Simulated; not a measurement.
# Cl on Ni(111): change of the work function

How does Cl on the hcp site change the work function of Ni(111) as the layer fills?

Method: plane-wave DFT, PBE, built-in PAW, in the first sound run; inputs show where later runs differ.

## 1. Set-up

The cell holds 4 atoms: 4 Ni. Its edges and angles: a = 2.489 Å, b = 2.489 Å, c = 24.097 Å, α = 90.0°, β = 90.0°, γ = 60.0°. Vacuum lies along c.

## 2. The clean slab

The bare slab comes first, as the zero from which every change is counted. The two lowest layers are held at bulk places and the upper ones relax. The dipole correction removes the false field that a one-sided slab makes across the periodic vacuum, so each face gets a flat vacuum level of its own.

input.yaml

```yaml
crystal:
  lattice:
    - [2.4890158698, 0.0, 0.0]
    - [1.2445079349, 2.1555509736, 0.0]
    - [0.0, 0.0, 24.0968188426]
  atoms:
    - { symbol: Ni, position: [0.0, 0.0, 0.3734932839], spin: 0.7 }
    - { symbol: Ni, position: [0.3333333333, 0.3333333333, 0.4578310946], spin: 0.7 }
    - { symbol: Ni, position: [0.6666666667, 0.6666666667, 0.5421689054], spin: 0.7 }
    - { symbol: Ni, position: [0.0, 0.0, 0.6265067161], spin: 0.7 }
magnetization:
  spin_polarized: true
kpoints:
  mp_grid: { grid: [14, 14, 1] }
hamiltonian:
  xc: pbe
scf:
  occupations: { method: fermi_dirac, width: 0.1 }
  convergence: { dr2_threshold: 1.0e-08 }
efield:
  axis: 3
  dipole_correction: true
  ramp_position: 0.97
  ramp_width: 0.06
relax:
  f_tol: 0.02
  max_steps: 60
  constraints: [{ sites: [0, 1] }]
output:
  write_potential: true
  write_density: true
  volumetric_format: npy
```

Command:

```sh
> dft run input.yaml --threads 4 --pin off --max-ram 12288MiB --backend cpu --events-out ev --progress --plain --runs-dir out
```

Numbers of over 12 decimals in the logs are rounded to 6 here.

The log of the run:

```text
Engine: dft, aarch64-unknown-linux-gnu
Pseudopotentials: kind: paw
Pseudopotential: Ni, paw, valence charge 18, recommended cutoff 420 eV (normal), Ni.paw
Functional definition: PBE
  parameter kappa = 0.804
  parameter beta = 0.066725
  exchange = pbe_x(kappa = kappa, mu = beta*pi^2/3)
  correlation = pbe_c(beta = beta)
Crystal: 4 atoms, lattice volume = 129.284 Å³
Basis set: ecut = 420 eV, 2439 PW (Γ), exchange–correlation on 36×36×324 points (8 copies of the dense FFT grid, shifted against one another)
Bands: 45, of which v1, the nominal top of the filled ones, is band 36 counted from 1 (35 counted from 0)
Symmetry: 6 space group operations
k-points: 24 of 196 (time reversal used)
Non-local potential: Ni, projectors of the file, l = 0: 3, l = 1: 2, l = 2: 3, l = 3: 1
PAW form: soft (Blöchl's): semilocal exchange-correlation on the pseudo side does not see the compensation charge
PAW one-centre angular grid: Ni, 590 points (default); XC on 64 Gauss nodes
Initial density: superposition of atomic densities (neutral atoms: chi_scale 0, normalization atom)
Starting moments: Σ|m| = 2.8 μB on 4 of 4 sites
Initial wavefunctions: pseudopotential atomic-orbital guess
Functional: x = pbe(κ = 0.804, μ = 0.219515), c = pbe(β = 0.066725)
SCF iter   1: F=—  HF=-23353.951467 eV  |F-HF|=—  |Δ(HF+E_count)|=         —  Δρ=2.85e-2 (↑1.10e-2 ↓2.85e-2)  dr2=2.68e0  dr2_m=2.61e-1  M=2.977 μB ∫|m|=3.128 μB  β_m=1.00  ethr=3.10e-3  p=0.000 e·Å  D=3.58e-13 V/Å  ΔV_dip=-0.00 eV  dr2_dipole=2.68e-7  V_vac-E_F(+/−)=7.25/7.25 eV  ⟨swp⟩=11.4  Hψ=11064  notcnv=0  defer=16
Mixer restart at iter 1: flushing history
efield: sawtooth ramp at fractional position 0.9700 (set: `efield.ramp_position`, or a place that a band, a saddle search or an elastic batch's reference lends), width 0.0600; the density the first Hamiltonian is built on has a dipole p = 0.000 e·Å; the dipole correction subtracts the counter field D = 3.58e-13 V/Å, which shifts the + side's vacuum level by -0.00 eV against the − side's; the planar-averaged density in the ramp window peaks in size at 7.6e-6 e/Å³
preconditioner: auto → LDOS  [metal: Δε(μ)=0.028 eV  Ē_g=7.188 eV  σ=0.100 eV  W_gap=0.07  n_scr=18 (ndim 8)  ℏωp=20.7 eV  f_vac=0.604  D(μ)=7.98/eV (n_scr^D=102)]
spin=Collinear: LDOS preconditioning applied to the charge; magnetization (m = ρ↑ − ρ↓) channel mixes plain (no charge-response kernel on spin).
SCF iter   2: F=—  HF=-23354.536902 eV  |F-HF|=—  |Δ(HF+E_count)|=   5.85e-1  Δρ=1.19e-2 (↑1.19e-2 ↓9.64e-3)  dr2=4.67e-1  dr2_m=4.72e-3  M=2.910 μB ∫|m|=3.210 μB  β_m=0.32  ethr=3.10e-3  p=0.000 e·Å  D=1.06e-5 V/Å  ΔV_dip=-0.00 eV  dr2_dipole=4.92e-8  V_vac-E_F(+/−)=6.42/6.42 eV  ⟨swp⟩=2.6  Hψ=3776  notcnv=0  defer=43
density mixer auto → msr1: a metal under ldos (density of states about μ 3.83 of a free-electron gas's, 18 screened modes)
SCF iter   3: F=—  HF=-23355.892028 eV  |F-HF|=—  |Δ(HF+E_count)|=    1.36e0  Δρ=6.15e-3 (↑6.15e-3 ↓5.14e-3)  dr2=1.19e-1  dr2_m=4.38e-3  M=2.898 μB ∫|m|=3.229 μB  β_m=0.52  ethr=6.49e-4  p=-0.000 e·Å  D=-4.49e-7 V/Å  ΔV_dip=0.00 eV  dr2_dipole=6.74e-9  V_vac-E_F(+/−)=5.98/5.98 eV  ⟨swp⟩=3.0  Hψ=3603  notcnv=0  defer=44
SCF iter   4: F=—  HF=-23357.382694 eV  |F-HF|=—  |Δ(HF+E_count)|=         —  Δρ=6.67e-3 (↑4.31e-3 ↓6.67e-3)  dr2=1.00e-1  dr2_m=2.96e-3  M=2.797 μB ∫|m|=3.188 μB  β_m=0.52  ethr=1.66e-4  p=-0.000 e·Å  D=-2.92e-6 V/Å  ΔV_dip=0.00 eV  dr2_dipole=2.50e-10  V_vac-E_F(+/−)=5.42/5.42 eV  ⟨swp⟩=3.6  Hψ=4862  notcnv=0  defer=46
SCF iter   5: F=—  HF=-23357.643224 eV  |F-HF|=—  |Δ(HF+E_count)|=   2.61e-1  Δρ=4.67e-3 (↑1.51e-3 ↓4.67e-3)  dr2=3.11e-2  dr2_m=4.46e-3  M=2.719 μB ∫|m|=3.115 μB  β_m=0.76  ethr=1.39e-4  p=-0.000 e·Å  D=-3.64e-6 V/Å  ΔV_dip=0.00 eV  dr2_dipole=4.69e-10  V_vac-E_F(+/−)=5.24/5.24 eV  ⟨swp⟩=2.3  Hψ=3469  notcnv=0  defer=48
SCF iter   6: F=—  HF=-23357.697632 eV  |F-HF|=—  |Δ(HF+E_count)|=   5.44e-2  Δρ=2.76e-3 (↑1.29e-3 ↓2.76e-3)  dr2=1.18e-2  dr2_m=1.15e-3  M=2.657 μB ∫|m|=3.052 μB  β_m=0.84  ethr=4.33e-5  p=0.000 e·Å  D=2.88e-6 V/Å  ΔV_dip=-0.00 eV  dr2_dipole=8.36e-9  V_vac-E_F(+/−)=5.15/5.15 eV  ⟨swp⟩=2.2  Hψ=3541  notcnv=0  defer=49
SCF iter   7: F=—  HF=-23357.697929 eV  |F-HF|=—  |Δ(HF+E_count)|=   2.98e-4  Δρ=2.23e-3 (↑1.43e-3 ↓2.23e-3)  dr2=9.75e-3  dr2_m=3.94e-4  M=2.651 μB ∫|m|=3.047 μB  β_m=0.69  ethr=1.64e-5  p=-0.000 e·Å  D=-8.57e-6 V/Å  ΔV_dip=0.00 eV  dr2_dipole=2.23e-8  V_vac-E_F(+/−)=5.06/5.06 eV  ⟨swp⟩=2.5  Hψ=4469  notcnv=0  defer=56
SCF iter   8: F=—  HF=-23357.696839 eV  |F-HF|=—  |Δ(HF+E_count)|=   1.09e-3  Δρ=4.63e-4 (↑1.58e-4 ↓4.63e-4)  dr2=2.68e-4  dr2_m=3.35e-5  M=2.651 μB ∫|m|=3.048 μB  β_m=0.70  ethr=1.35e-5  p=0.000 e·Å  D=2.07e-6 V/Å  ΔV_dip=-0.00 eV  dr2_dipole=2.40e-10  V_vac-E_F(+/−)=5.09/5.09 eV  ⟨swp⟩=2.0  Hψ=3208  notcnv=0  defer=54
SCF iter   9: F=—  HF=-23357.696835 eV  |F-HF|=—  |Δ(HF+E_count)|=   4.00e-6  Δρ=8.51e-5 (↑8.51e-5 ↓7.74e-5)  dr2=2.16e-5  dr2_m=6.01e-6  M=2.652 μB ∫|m|=3.050 μB  β_m=0.64  ethr=3.72e-7  p=-0.000 e·Å  D=-4.05e-6 V/Å  ΔV_dip=0.00 eV  dr2_dipole=1.23e-9  V_vac-E_F(+/−)=5.09/5.09 eV  ⟨swp⟩=3.4  Hψ=4841  notcnv=0  defer=54
SCF iter  10: F=—  HF=-23357.696830 eV  |F-HF|=—  |Δ(HF+E_count)|=   4.86e-6  Δρ=4.34e-5 (↑4.34e-5 ↓3.18e-5)  dr2=3.73e-6  dr2_m=5.67e-7  M=2.651 μB ∫|m|=3.050 μB  β_m=0.79  ethr=3.00e-8  p=0.000 e·Å  D=2.81e-6 V/Å  ΔV_dip=-0.00 eV  dr2_dipole=4.56e-8  V_vac-E_F(+/−)=5.08/5.08 eV  ⟨swp⟩=2.0  Hψ=3088  notcnv=0  defer=54
SCF iter  11: F=—  HF=-23357.696831 eV  |F-HF|=—  |Δ(HF+E_count)|=   1.16e-6  Δρ=2.39e-5 (↑2.01e-5 ↓2.39e-5)  dr2=1.16e-6  dr2_m=1.65e-7  M=2.651 μB ∫|m|=3.051 μB  β_m=0.79  ethr=5.18e-9  p=-0.000 e·Å  D=-5.80e-6 V/Å  ΔV_dip=0.00 eV  dr2_dipole=3.00e-8  V_vac-E_F(+/−)=5.08/5.08 eV  ⟨swp⟩=2.2  Hψ=3013  notcnv=0  defer=54
SCF iter  12: F=—  HF=-23357.696832 eV  |F-HF|=—  |Δ(HF+E_count)|=   4.70e-7  Δρ=1.60e-5 (↑1.17e-5 ↓1.60e-5)  dr2=6.14e-7  dr2_m=6.59e-8  M=2.651 μB ∫|m|=3.051 μB  β_m=0.64  ethr=1.61e-9  p=0.000 e·Å  D=9.63e-6 V/Å  ΔV_dip=-0.00 eV  dr2_dipole=4.79e-8  V_vac-E_F(+/−)=5.08/5.08 eV  ⟨swp⟩=2.0  Hψ=3486  notcnv=0  defer=54
SCF iter  13: F=—  HF=-23357.696832 eV  |F-HF|=—  |Δ(HF+E_count)|=   1.15e-7  Δρ=6.86e-6 (↑4.57e-6 ↓6.86e-6)  dr2=7.69e-8  dr2_m=1.63e-8  M=2.651 μB ∫|m|=3.051 μB  β_m=0.64  ethr=8.53e-10  p=-0.000 e·Å  D=-3.20e-6 V/Å  ΔV_dip=0.00 eV  dr2_dipole=3.09e-10  V_vac-E_F(+/−)=5.08/5.08 eV  ⟨swp⟩=2.4  Hψ=3689  notcnv=0  defer=54
[...]
density mixer auto → msr1: a metal under ldos (density of states about μ 3.53 of a free-electron gas's, 18 screened modes)
SCF iter   3: F=—  HF=-23357.698720 eV  |F-HF|=—  |Δ(HF+E_count)|=   3.40e-6  Δρ=3.52e-4 (↑3.52e-4 ↓2.21e-4)  dr2=1.73e-4  dr2_m=3.61e-5  M=2.651 μB ∫|m|=3.049 μB  β_m=0.43  ethr=1.06e-6  p=0.001 e·Å  D=1.02e-3 V/Å  ΔV_dip=-0.02 eV  dr2_dipole=3.27e-5  V_vac-E_F(+/−)=5.05/5.08 eV  ⟨swp⟩=1.8  Hψ=2754  notcnv=0  defer=59
SCF iter   4: F=—  HF=-23357.698767 eV  |F-HF|=—  |Δ(HF+E_count)|=   4.68e-5  Δρ=1.69e-4 (↑1.69e-4 ↓1.46e-4)  dr2=3.30e-5  dr2_m=1.78e-5  M=2.650 μB ∫|m|=3.048 μB  β_m=0.46  ethr=2.41e-7  p=0.001 e·Å  D=7.87e-4 V/Å  ΔV_dip=-0.02 eV  dr2_dipole=2.00e-7  V_vac-E_F(+/−)=5.06/5.08 eV  ⟨swp⟩=1.5  Hψ=2432  notcnv=0  defer=59
SCF iter   5: F=—  HF=-23357.698781 eV  |F-HF|=—  |Δ(HF+E_count)|=   1.43e-5  Δρ=7.07e-5 (↑5.42e-5 ↓7.07e-5)  dr2=4.46e-6  dr2_m=4.09e-6  M=2.649 μB ∫|m|=3.047 μB  β_m=0.65  ethr=4.58e-8  p=0.000 e·Å  D=5.53e-4 V/Å  ΔV_dip=-0.01 eV  dr2_dipole=9.37e-7  V_vac-E_F(+/−)=5.07/5.08 eV  ⟨swp⟩=2.1  Hψ=3732  notcnv=0  defer=59
SCF iter   6: F=—  HF=-23357.698788 eV  |F-HF|=—  |Δ(HF+E_count)|=   6.35e-6  Δρ=4.67e-5 (↑4.47e-5 ↓4.67e-5)  dr2=6.49e-6  dr2_m=6.28e-7  M=2.648 μB ∫|m|=3.046 μB  β_m=0.58  ethr=6.20e-9  p=0.000 e·Å  D=4.05e-4 V/Å  ΔV_dip=-0.01 eV  dr2_dipole=1.03e-7  V_vac-E_F(+/−)=5.07/5.08 eV  ⟨swp⟩=3.0  Hψ=4471  notcnv=0  defer=59
SCF iter   7: F=—  HF=-23357.698787 eV  |F-HF|=—  |Δ(HF+E_count)|=   2.13e-7  Δρ=2.57e-5 (↑2.57e-5 ↓1.30e-5)  dr2=2.83e-6  dr2_m=2.07e-7  M=2.648 μB ∫|m|=3.046 μB  β_m=0.52  ethr=6.20e-9  p=0.000 e·Å  D=3.38e-4 V/Å  ΔV_dip=-0.01 eV  dr2_dipole=1.00e-6  V_vac-E_F(+/−)=5.07/5.08 eV  ⟨swp⟩=2.2  Hψ=3796  notcnv=0  defer=59
SCF iter   8: F=—  HF=-23357.698787 eV  |F-HF|=—  |Δ(HF+E_count)|=   2.08e-7  Δρ=1.12e-5 (↑8.71e-6 ↓1.12e-5)  dr2=8.43e-8  dr2_m=1.05e-7  M=2.648 μB ∫|m|=3.046 μB  β_m=0.76  ethr=3.93e-9  p=0.000 e·Å  D=3.54e-4 V/Å  ΔV_dip=-0.01 eV  dr2_dipole=2.00e-8  V_vac-E_F(+/−)=5.07/5.08 eV  ⟨swp⟩=2.5  Hψ=3032  notcnv=0  defer=59
SCF iter   9: F=—  HF=-23357.698787 eV  |F-HF|=—  |Δ(HF+E_count)|=   2.14e-7  Δρ=7.71e-6 (↑4.51e-6 ↓7.71e-6)  dr2=2.79e-7  dr2_m=1.08e-8  M=2.648 μB ∫|m|=3.046 μB  β_m=0.76  ethr=1.17e-10  p=0.000 e·Å  D=3.53e-4 V/Å  ΔV_dip=-0.01 eV  dr2_dipole=2.65e-8  V_vac-E_F(+/−)=5.07/5.08 eV  ⟨swp⟩=3.4  Hψ=4803  notcnv=0  defer=59
SCF iter  10: F=—  HF=-23357.698787 eV  |F-HF|=—  |Δ(HF+E_count)|=   2.90e-8  Δρ=3.26e-6 (↑1.81e-6 ↓3.26e-6)  dr2=2.13e-8  dr2_m=2.54e-9  M=2.648 μB ∫|m|=3.045 μB  β_m=0.67  ethr=1.17e-10  p=0.000 e·Å  D=3.52e-4 V/Å  ΔV_dip=-0.01 eV  dr2_dipole=8.48e-10  V_vac-E_F(+/−)=5.07/5.08 eV  ⟨swp⟩=2.3  Hψ=3664  notcnv=0  defer=59
SCF iter  11: F=—  HF=-23357.698787 eV  |F-HF|=—  |Δ(HF+E_count)|=   2.86e-9  Δρ=1.20e-6 (↑1.20e-6 ↓1.14e-6)  dr2=3.22e-9  dr2_m=5.02e-10  M=2.648 μB ∫|m|=3.045 μB  β_m=0.62  ethr=2.96e-11  p=0.000 e·Å  D=3.51e-4 V/Å  ΔV_dip=-0.01 eV  dr2_dipole=2.06e-10  V_vac-E_F(+/−)=5.07/5.08 eV  ⟨swp⟩=2.1  Hψ=3249  notcnv=0  defer=59
SCF iter  12: F=—  HF=-23357.698787 eV  |F-HF|=—  |Δ(HF+E_count)|=  5.89e-10  Δρ=6.71e-7 (↑6.71e-7 ↓3.36e-7)  dr2=9.99e-10  dr2_m=2.48e-10  M=2.648 μB ∫|m|=3.045 μB  β_m=0.72  ethr=4.47e-12  p=0.000 e·Å  D=3.52e-4 V/Å  ΔV_dip=-0.01 eV  dr2_dipole=8.88e-11  V_vac-E_F(+/−)=5.07/5.08 eV  ⟨swp⟩=2.0  Hψ=3086  notcnv=0  defer=59
SCF iter  13: F=—  HF=-23357.698787 eV  |F-HF|=—  |Δ(HF+E_count)|=  9.71e-10  Δρ=1.80e-6 (↑4.06e-7 ↓1.80e-6)  dr2=1.32e-8  dr2_m=1.04e-9  M=2.648 μB ∫|m|=3.045 μB  β_m=0.68  ethr=1.39e-12  p=0.000 e·Å  D=3.53e-4 V/Å  ΔV_dip=-0.01 eV  dr2_dipole=3.02e-9  V_vac-E_F(+/−)=5.07/5.08 eV  ⟨swp⟩=2.1  Hψ=3229  notcnv=0  defer=59
SCF iter  14: F=-23357.698787 eV  HF=-23357.698787 eV  |F-HF|=6.43e-9  |Δ(HF+E_count)|=  4.37e-11  Δρ=8.49e-7 (↑2.72e-7 ↓8.49e-7)  dr2=5.26e-9  dr2_m=1.17e-10  M=2.648 μB ∫|m|=3.045 μB  ethr=1.39e-12  p=0.000 e·Å  D=3.54e-4 V/Å  ΔV_dip=-0.01 eV  dr2_dipole=1.76e-9  V_vac-E_F(+/−)=5.07/5.08 eV  ⟨swp⟩=6.1  Hψ=12994  notcnv=0
SCF 3 converged in 14 iterations: F = -23357.698787 eV  dr2 = 5.26e-9
relax step   3: F+E_penalty+E_count = -23357.69878746 eV  Δ(F+E_penalty+E_count) = -6.585e-4 eV  max|allowed force component| = 2.327e-3 eV/Å  Δτ_max = 0.0186 Å  (14 SCF iters, accepted)
NSCF: frozen V_eff on 24 k-points
the band table was solved once a step of the walk had ended and its energy, with any forces and stress, was formed, with the checks that follow a solve (11863 applications of the Hamiltonian). They found nothing against the state; the energy, forces and stress were not computed again (output.eigenvalues in the input reference)
WARN: The output density's exchange-correlation potential varies sharply where the density is thin. Do not read a vacuum level from v_tot or v_xc, or from such a field of the output density. On a cell that repeats whose density bears no net charge and no dipole along the vacuum's axis use v_es (v_loc + v_h of the components); under efield.dipole_correction with no amplitude use v_es + v_field, which holds any externa [...]
SCF converged after 14 iterations
Magnetization: 2.6476 μB (37.3238 up, 34.6762 down)
Absolute magnetization: 3.0485 μB (∫|ρ↑−ρ↓|, with the PAW one-centre terms)
Spin contamination: 0.0394 ħ² per cell (⟨S²⟩ above its minimum at these occupations)
Per-site moments (μB) at R_I (Å): [(0.700344, 1.026719), (0.705553, 1.024513), (0.706676, 1.018005), (0.701899, 1.018005)]
Free energy (F): -23357.698787 eV
Harris-Foulkes:  -23357.698787 eV  (|F-HF|=6.43e-9)
Internal energy: -23357.465081 eV  (E = F + TS)
E sigma→0 (E₀):  -23357.581934 eV
Entropy (-TS):   -0.233707 eV (-58.427 meV/atom)
Fermi energy:    2.806513 eV
Dipole field:    D = 0.000424 V/Å  (p = 0.000303 e·Å, saw-weighted, corrected)
Work function:   Φ+ = 5.0736 eV   Φ− = 5.0838 eV
Levels:          The Fermi level and band energies are counted from a zero that moves with the ramp; work functions are not
--- Per-component energies (eV) ---
  E_band       = -2233.166172
  E_kinetic    = 1126.080838
  E_local      = -172522.507101  (includes V_loc(G=0)·N_el)
  E_nonlocal   = 2547.378436
  E_hartree    = 84578.645040
  E_xc         = -336.323427
  E_vxc        = -433.414994  (∫ρ·V_xc dr)
  E_paw        = -6522.791320  (= ΣΔE_a)
  E_vpaw       = -2107.992039  (= ΣTr[D̂ρ^β])
  E_aug_tail   = 0.002093  (compensation charges beyond the density's cutoff)
  E_efield     = 0.000000  (sawtooth field / dipole correction)
  E_vefield    = 0.000298  (∫n·V_field dr)
  E_ewald      = 67772.050359
  E_smearing   = -0.233707  (= −TS)
  E_closure    = 0.000000  (closes the sum)
  Σ components = -23357.698787   (vs F -23357.698787, Δ=0.00e0)
--- Forces (eV/Å), atoms counted from 1 ---
  atom   1  Ni    -0.00000000    -0.00000000     0.13755120
  atom   2  Ni    -0.00000000     0.00000000    -0.13840425
  atom   3  Ni     0.00000000    -0.00000000    -0.00149752
  atom   4  Ni     0.00000000     0.00000000     0.00232721
  max |Σ_I F_I| component: 2.34e-5 eV/Å
--- Band table (eV; the first three rows and the last of 48) ---
  k-point 0 ↑: bands = [... 32 lower, 1.5022, 1.6487, 1.6487, 2.0184, 2.0184, 2.1286, 2.1794, 2.1794, ... 5 higher]
  k-point 1 ↑: bands = [... 32 lower, 1.4557, 1.5677, 1.6626, 1.7385, 1.8502, 2.0166, 2.1824, 2.6865, ... 5 higher]
  k-point 2 ↑: bands = [... 32 lower, 1.2710, 1.3926, 1.5085, 1.6714, 2.0117, 2.0714, 2.1896, 3.3971, ... 5 higher]
  k-point 23 ↓: bands = [... 32 lower, 2.7302, 2.8465, 2.9036, 2.9447, 7.1748, 7.5194, 8.0700, 8.6853, ... 5 higher]
--- Relaxed structure (3 steps of the walk, 3 accepted, 0 SCFs on fresh bases) ---
  F+E_penalty+E_count = -23357.69878746 eV   max|allowed force component| = 2.327e-3 eV/Å
  atoms:
    - { symbol: Ni, position: [0.0, 0.0, 0.373493] }
    - { symbol: Ni, position: [0.333333, 0.333333, 0.4578310946] }
    - { symbol: Ni, position: [0.666667, 0.666667, 0.541897] }
    - { symbol: Ni, position: [0, 0, 0.625159] }
```

It took 40 s on 4 threads of Arm Neoverse V1, shared host; peak memory 0.55 GiB; 2.6 min of CPU time.

Relaxation path:

```
step  energy less that of the first step (eV)  largest force component (eV/Å)
   1                                   0.0000                          0.1401
   2                                  -0.0013                          0.0830
   3                                  -0.0020                          0.0023
```

Forces are held to the 6 operations that the run works with; a distortion that breaks them can't arise in this run.

The atoms that moved most (Å):

```
atom     dx     dy      dz  length
 Ni4  0.000  0.000  -0.032   0.032
 Ni3  0.000  0.000  -0.007   0.007
```

Numbers from this step:

```yaml
energy_at_zero_smearing: -23357.5819 eV
total_moment: 2.648 μB
site_moments: 0.7003, 0.7056, 0.7067, 0.7019 μB
work_function_upper_face: 5.074 eV
dipole_along_the_normal: 3.03e-4 e·Å
```

Running mean over 2.032 Å of the planar mean; the ramp of the sawtooth is left out. Electron's electrostatic potential energy less the Fermi level against z:

```
z (Å)  electron's electrostatic potential energy less the Fermi level (eV)
    3                                                                 5.08
    4                                                                 5.08
    5                                                                 5.08
    6                                                                 5.03
    7                                                                 4.40
    8                                                                -3.19
    9                                                                -10.0
   10                                                                -10.3
   11                                                                -10.4
   12                                                                -10.5
   13                                                                -10.4
   14                                                                -10.6
   15                                                                -10.2
   16                                                                -3.99
   17                                                                 4.26
   18                                                                 5.02
   19                                                                 5.07
   20                                                                 5.07
   21                                                                 5.07
```

Site moment by atom:

```
atom  site moment (μB)
 Ni1             0.700
 Ni2             0.706
 Ni3             0.707
 Ni4             0.702
```

The relaxation took 3 steps and lowered the energy by 0.0020 eV; the largest force on the free atoms ends at 0.0023 eV/Å.

The work function of the upper face is 5.07 eV.

(Part 1 of 6 ends here.)

[Logs are printed without paths, hosts, clocks, repeated set-up lines and the standing remarks that a program may print on its own settings, such as how far it seeks lower states.]

[Hosts, paths, dates, database ids (printed as entryN), source tags and the programs' standing remarks are cut or masked in the printed files.]

[Maps of the electrostatic potential energy from the program leave out the sawtooth potential of an applied field or a dipole correction, so their vacuum need not be flat; planar profiles and work functions include it.]
